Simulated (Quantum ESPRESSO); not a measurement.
# Band extrema and thermoelectric coefficients of Ga4As3P (ordered alloy, x = 0.25, cubic ordering, run in its primitive cell, cell built by hand), part 5 of 7

Aim: where do the bands of Ga4As3P (ordered alloy, x = 0.25, cubic ordering, run in its primitive cell, cell built by hand) have their extrema, how heavy are electrons and holes, and what Seebeck coefficient follows?

Quantum ESPRESSO 7.5; DFT PBEsol, scalar-relativistic, plane waves, GBRV ultrasoft pseudopotentials.

So far, gap on the ground-state mesh (eV): step 2 (a first look on a coarse mesh) 0.765; step 3 (relaxing cell and atoms, occupations fixed, SCF threshold …) 0.759. The relaxed cell has a = 5.598 Å (conventional setting).

The structure was built from a prototype and need not be the compound's stable phase.

## (6) Bands along a path

The levels are followed along a path through the zone.

A path through the symmetry points, for the eye.

File bands.in:

```
&CONTROL
  verbosity = 'high'
  calculation = 'bands'
  prefix      = 'x'
  outdir      = './tmp'
  pseudo_dir  = './pseudo'
/
&SYSTEM
  nbnd = 62
  ibrav       = 0
  nat         = 8
  ntyp        = 3
  ecutwfc     = 45.0
  ecutrho     = 270.0
  occupations = 'fixed'
/
&ELECTRONS
  diago_full_acc = .true.
  diago_thr_init = 1.0d-9
  conv_thr         = 1.0d-12
  mixing_beta      = 0.7
  electron_maxstep = 100
/
ATOMIC_SPECIES
 P      30.9738  P.upf
 As     74.9216  As.upf
 Ga     69.7230  Ga.upf
CELL_PARAMETERS angstrom
     5.597715451    0.000000000    0.000000000
     0.000000000    5.597715451    0.000000000
     0.000000000    0.000000000    5.597715451
ATOMIC_POSITIONS crystal
 P      0.000000000   0.000000000   0.000000000
 As     0.000000000   0.500000000   0.500000000
 As     0.500000000   0.000000000   0.500000000
 As     0.500000000   0.500000000   0.000000000
 Ga     0.245307754   0.245307754   0.245307754
 Ga     0.245307754   0.754692246   0.754692246
 Ga     0.754692246   0.245307754   0.754692246
 Ga     0.754692246   0.754692246   0.245307754
K_POINTS crystal
 50
   0.000000000  0.000000000  0.000000000 1
   0.000000000  0.062500000  0.000000000 1
   0.000000000  0.125000000  0.000000000 1
   0.000000000  0.187500000  0.000000000 1
   0.000000000  0.250000000  0.000000000 1
   0.000000000  0.312500000  0.000000000 1
   0.000000000  0.375000000  0.000000000 1
   0.000000000  0.437500000  0.000000000 1
      [... 42 more points cut here ...]
```

Command:

```
$ OMP_NUM_THREADS=1 mpirun -n 4 pw.x -nk 4 -in bands.in > bands.out
```

What it wrote:

```text
[banner, memory and clock lines left out]
Program PWSCF v.7.5

     Atomic positions and unit cell read from directory:
     ./tmp/x.save/

     Message from routine setup:
     using ibrav=0 with symmetry is DISCOURAGED, use correct ibrav instead

     G-vector sticks info

     bravais-lattice index     =            0
     lattice parameter (alat)  =      10.5781  a.u.
     unit-cell volume          =    1183.6657 (a.u.)^3
     number of atoms/cell      =            8
     number of atomic types    =            3
     number of electrons       =        96.00
     number of Kohn-Sham states=           62
     kinetic-energy cutoff     =      45.0000  Ry
     charge density cutoff     =     270.0000  Ry
     Exchange-correlation= SLA  PW   PSX  PSC
                           (   1   4  10   8   0   0   0)

     celldm(1)=  10.578149  celldm(2)=   0.000000  celldm(3)=   0.000000
     celldm(4)=   0.000000  celldm(5)=   0.000000  celldm(6)=   0.000000

     crystal axes: (cart. coord. in units of alat)
               a(1) = (   1.000000   0.000000   0.000000 )
               a(2) = (   0.000000   1.000000   0.000000 )
               a(3) = (   0.000000   0.000000   1.000000 )

     reciprocal axes: (cart. coord. in units 2 pi/alat)
               b(1) = (  1.000000  0.000000  0.000000 )
               b(2) = (  0.000000  1.000000  0.000000 )
               b(3) = (  0.000000  0.000000  1.000000 )

     PseudoPot. # 1 for P  read from file:
     ./pseudo/P.upf
     Pseudo is Ultrasoft + core correction, Zval =  5.0
     Using radial grid of  903 points,  6 beta functions with:
                l(1) =   0
                l(2) =   0
                l(3) =   1
                l(4) =   1
                l(5) =   2
                l(6) =   2
     Q(r) pseudized with  8 coefficients,  rinner =    1.300   1.300   1.300
                                                       1.300   1.300

     PseudoPot. # 2 for As read from file:
     ./pseudo/As.upf
     Pseudo is Ultrasoft + core correction, Zval =  5.0
     Using radial grid of  875 points,  6 beta functions with:
                l(1) =   0
                l(2) =   0
                l(3) =   1
                l(4) =   1
                l(5) =   2
                l(6) =   2
     Q(r) pseudized with  8 coefficients,  rinner =    1.300   1.300   1.300
                                                       1.300   1.300

     PseudoPot. # 3 for Ga read from file:
     ./pseudo/Ga.upf
     Pseudo is Ultrasoft + core correction, Zval = 19.0
     Using radial grid of  871 points,  6 beta functions with:
                l(1) =   0
                l(2) =   0
                l(3) =   1
                l(4) =   1
                l(5) =   2
                l(6) =   2
     Q(r) pseudized with  8 coefficients,  rinner =    1.250   1.250   1.250
                                                       1.250   1.250

     atomic species   valence    mass     pseudopotential
     P                 5.00    30.97380     P ( 1.00)
     As                5.00    74.92160     As( 1.00)
     Ga               19.00    69.72300     Ga( 1.00)

     24 Sym. Ops. (no inversion) found

   Cartesian axes

     site n.     atom                  positions (alat units)
         1        P      tau(   1) = (   0.0000000   0.0000000   0.0000000  )
         2        As     tau(   2) = (   0.0000000   0.5000000   0.5000000  )
         3        As     tau(   3) = (   0.5000000   0.0000000   0.5000000  )
         4        As     tau(   4) = (   0.5000000   0.5000000   0.0000000  )
         5        Ga     tau(   5) = (   0.2453078   0.2453078   0.2453078  )
         6        Ga     tau(   6) = (   0.2453078   0.7546922   0.7546922  )
         7        Ga     tau(   7) = (   0.7546922   0.2453078   0.7546922  )
         8        Ga     tau(   8) = (   0.7546922   0.7546922   0.2453078  )

   Crystallographic axes

     site n.     atom                  positions (cryst. coord.)
         1        P      tau(   1) = (  0.0000000  0.0000000  0.0000000  )
         2        As     tau(   2) = (  0.0000000  0.5000000  0.5000000  )
         3        As     tau(   3) = (  0.5000000  0.0000000  0.5000000  )
         4        As     tau(   4) = (  0.5000000  0.5000000  0.0000000  )
         5        Ga     tau(   5) = (  0.2453078  0.2453078  0.2453078  )
         6        Ga     tau(   6) = (  0.2453078  0.7546922  0.7546922  )
         7        Ga     tau(   7) = (  0.7546922  0.2453078  0.7546922  )
         8        Ga     tau(   8) = (  0.7546922  0.7546922  0.2453078  )

     number of k points=    50
                       cart. coord. in units 2pi/alat
        k(    1) = (   0.0000000   0.0000000   0.0000000), wk =   0.0400000
        k(    2) = (   0.0000000   0.0625000   0.0000000), wk =   0.0400000
        k(    3) = (   0.0000000   0.1250000   0.0000000), wk =   0.0400000
        k(    4) = (   0.0000000   0.1875000   0.0000000), wk =   0.0400000
        k(    5) = (   0.0000000   0.2500000   0.0000000), wk =   0.0400000
        k(    6) = (   0.0000000   0.3125000   0.0000000), wk =   0.0400000
        [...]

                       cryst. coord.
        k(    1) = (   0.0000000   0.0000000   0.0000000), wk =   0.0400000
        k(    2) = (   0.0000000   0.0625000   0.0000000), wk =   0.0400000
        k(    3) = (   0.0000000   0.1250000   0.0000000), wk =   0.0400000
        k(    4) = (   0.0000000   0.1875000   0.0000000), wk =   0.0400000
        k(    5) = (   0.0000000   0.2500000   0.0000000), wk =   0.0400000
        k(    6) = (   0.0000000   0.3125000   0.0000000), wk =   0.0400000
        [...]

     Dense  grid:    88663 G-vectors     FFT dimensions: (  60,  60,  60)

     Smooth grid:    48489 G-vectors     FFT dimensions: (  45,  45,  45)

     Dynamical RAM for                 wfc:       5.71 MB

     Dynamical RAM for     wfc (w. buffer):       5.71 MB

     Dynamical RAM for           str. fact:       4.06 MB

     Dynamical RAM for           local pot:       0.00 MB

     Dynamical RAM for          nlocal pot:      13.26 MB

     Dynamical RAM for                qrad:       3.96 MB

     Dynamical RAM for          rho,v,vnew:       9.00 MB

     Dynamical RAM for           G-vectors:       5.44 MB

     Dynamical RAM for          h,s,v(r/c):       0.70 MB

     Dynamical RAM for          <psi|beta>:       0.14 MB

     Dynamical RAM for                 psi:      11.42 MB

     Dynamical RAM for                hpsi:      11.42 MB

     Dynamical RAM for                spsi:      11.42 MB

     Dynamical RAM for      wfcinit/wfcrot:      11.51 MB

     Dynamical RAM for           addusdens:      65.27 MB

     The potential is recalculated from file :
     ./tmp/x.save/charge-density

     Starting wfcs are   64 randomized atomic wfcs

     Band Structure Calculation
     Davidson diagonalization with overlap

     Computing kpt #:     1  of    13 on this pool

     Computing kpt #:     2  of    13 on this pool

     Computing kpt #:     3  of    13 on this pool

     Computing kpt #:     4  of    13 on this pool

     Computing kpt #:     5  of    13 on this pool

     Computing kpt #:     6  of    13 on this pool

     Computing kpt #:     7  of    13 on this pool

     Computing kpt #:     8  of    13 on this pool

     Computing kpt #:     9  of    13 on this pool

     Computing kpt #:    10  of    13 on this pool

     Computing kpt #:    11  of    13 on this pool

     Computing kpt #:    12  of    13 on this pool

     Computing kpt #:    13  of    13 on this pool

     ethr =  1.00E-09,  avg # of iterations = 54.3

     End of band structure calculation

          k = 0.0000 0.0000 0.0000 (  6031 PWs)   bands (ev):

   -86.7642 -86.7642 -86.7640 -86.7640 -86.7640 -86.7635 -86.7635 -86.7635
   -86.7548 -86.7545 -86.7545 -86.7545  -7.5005  -7.5005  -7.4930  -7.3813
    -7.3813  -7.3813  -7.3281  -7.3281  -7.3281  -7.3265  -7.3265  -7.3265
    -7.3231  -7.3231  -7.3231  -7.2951  -7.2951  -7.2794  -7.2794  -7.2794
    -5.4133  -2.8457  -2.8457  -2.5689   0.4533   0.4533   0.4533   4.5261
     4.5261   4.5261   4.6648   4.6648   4.6648   7.3237   7.3237   7.3237
     8.0824   8.5594   8.5594   8.9012   8.9012   8.9012   8.9694  11.0584
    11.0584  11.0584  15.0145  17.2389  17.2389  17.2705

          k = 0.0000 0.0625 0.0000 (  6035 PWs)   bands (ev):

   -86.7642 -86.7642 -86.7640 -86.7640 -86.7640 -86.7635 -86.7635 -86.7635
   -86.7548 -86.7545 -86.7545 -86.7545  -7.5000  -7.4998  -7.4925  -7.3829
    -7.3808  -7.3808  -7.3288  -7.3287  -7.3287  -7.3269  -7.3268  -7.3268
    -7.3230  -7.3223  -7.3223  -7.2953  -7.2950  -7.2796  -7.2796  -7.2795
    -5.3972  -2.8829  -2.8430  -2.5841   0.4599   0.4599   0.5267   4.4950
     4.5079   4.5079   4.6268   4.6581   4.6581   7.0234   7.2707   7.2707
     8.3739   8.5795   8.6438   8.9069   8.9821   8.9821   9.0670  10.9998
    11.1308  11.1308  15.1099  16.8970  17.1060  17.1060

          k = 0.0000 0.1250 0.0000 (  6047 PWs)   bands (ev):

   -86.7642 -86.7641 -86.7640 -86.7640 -86.7640 -86.7635 -86.7635 -86.7635
   -86.7549 -86.7546 -86.7546 -86.7546  -7.4984  -7.4976  -7.4908  -7.3875
[...]
11.3356  11.3356  15.3763  16.3476  16.6914  16.6914

          k = 0.0000 0.1875 0.0000 (  6043 PWs)   bands (ev):

[...]
8.6383   9.1938   9.2576   9.3658   9.5714   9.5714   9.6156  10.6276
    11.6451  11.6451  15.6540  15.8677  16.1366  16.1366

     [... levels at further points cut ...]
          k = 0.5000 0.5000 0.0000 (  6088 PWs)   bands (ev):

   -86.7641 -86.7641 -86.7641 -86.7641 -86.7640 -86.7640 -86.7639 -86.7639
   -86.7548 -86.7548 -86.7547 -86.7547  -7.4617  -7.4615  -7.4615  -7.4592
    -7.3581  -7.3581  -7.3566  -7.3555  -7.3540  -7.3531  -7.3531  -7.3489
    -7.2972  -7.2972  -7.2971  -7.2970  -7.2955  -7.2954  -7.2927  -7.2927
    -3.7622  -3.7622  -3.7476  -3.4745   1.6136   1.6136   1.7205   1.7674
     3.7904   3.8685   3.8685   4.0128   5.9381   5.9381   6.1477   6.3027
     9.8833  10.0387  10.2220  10.2220  12.6266  12.6922  12.6922  12.8989
    12.9599  13.0497  13.0725  13.0725  13.1786  13.1786

     XML data file, pseudopotentials, collected wavefunctions
```

Run time: 3.3 min. Hardware: 4 MPI ranks of Arm Neoverse N1, shared host; peak memory 0.13 GiB.

Electronic bands along the path, in eV, zero at the Fermi or highest occupied level of the dense run; v1 is the highest filled band, c1 the lowest empty one:

```
    point     v4     v3     v2     v1    c1    c2    c3    c4
        Γ  -2.66   0.00   0.00   0.00  0.76  1.24  1.24  1.58
  halfway  -2.46  -1.89  -0.66  -0.66  1.37  2.14  2.41  2.45
        X  -1.85  -1.85  -1.59  -1.59  1.82  2.02  3.26  3.28
  halfway  -2.34  -2.31  -1.38  -1.23  2.87  3.17  3.25  3.35
        M  -1.39  -1.39  -1.18  -1.02  2.56  2.71  2.90  2.90
  halfway  -2.45  -2.30  -1.38  -0.28  1.87  2.37  2.55  2.67
        Γ  -2.66   0.00   0.00   0.00  0.76  1.24  1.24  1.58
  halfway  -2.13  -2.00  -0.67  -0.67  1.53  2.10  2.10  2.28
        R  -1.06  -1.06  -0.94  -0.94  1.06  1.06  1.06  1.11
  halfway  -1.80  -1.67  -1.57  -1.32  2.23  2.35  3.06  3.06
        X  -1.85  -1.85  -1.59  -1.59  1.82  2.02  3.26  3.28
jump to R  -1.06  -1.06  -0.94  -0.94  1.06  1.06  1.06  1.11
  halfway  -1.34  -1.34  -1.12  -0.98  2.05  2.17  2.22  2.22
        M  -1.39  -1.39  -1.18  -1.02  2.56  2.71  2.90  2.90
```

The path shows a direct gap of 0.76 eV (valence top at Γ, conduction bottom at Γ).

(Part 5 of 7 ends here.)

[Launcher and loader lines and one remark on files are left out of these logs.]

[Logs are printed without paths, hosts, clocks, repeated set-up lines and the standing remarks that a program may print on its own settings, such as how far it seeks lower states.]

[Hosts, paths, dates, database ids (printed as entryN), source tags and the programs' standing remarks are cut or masked in the printed files.]
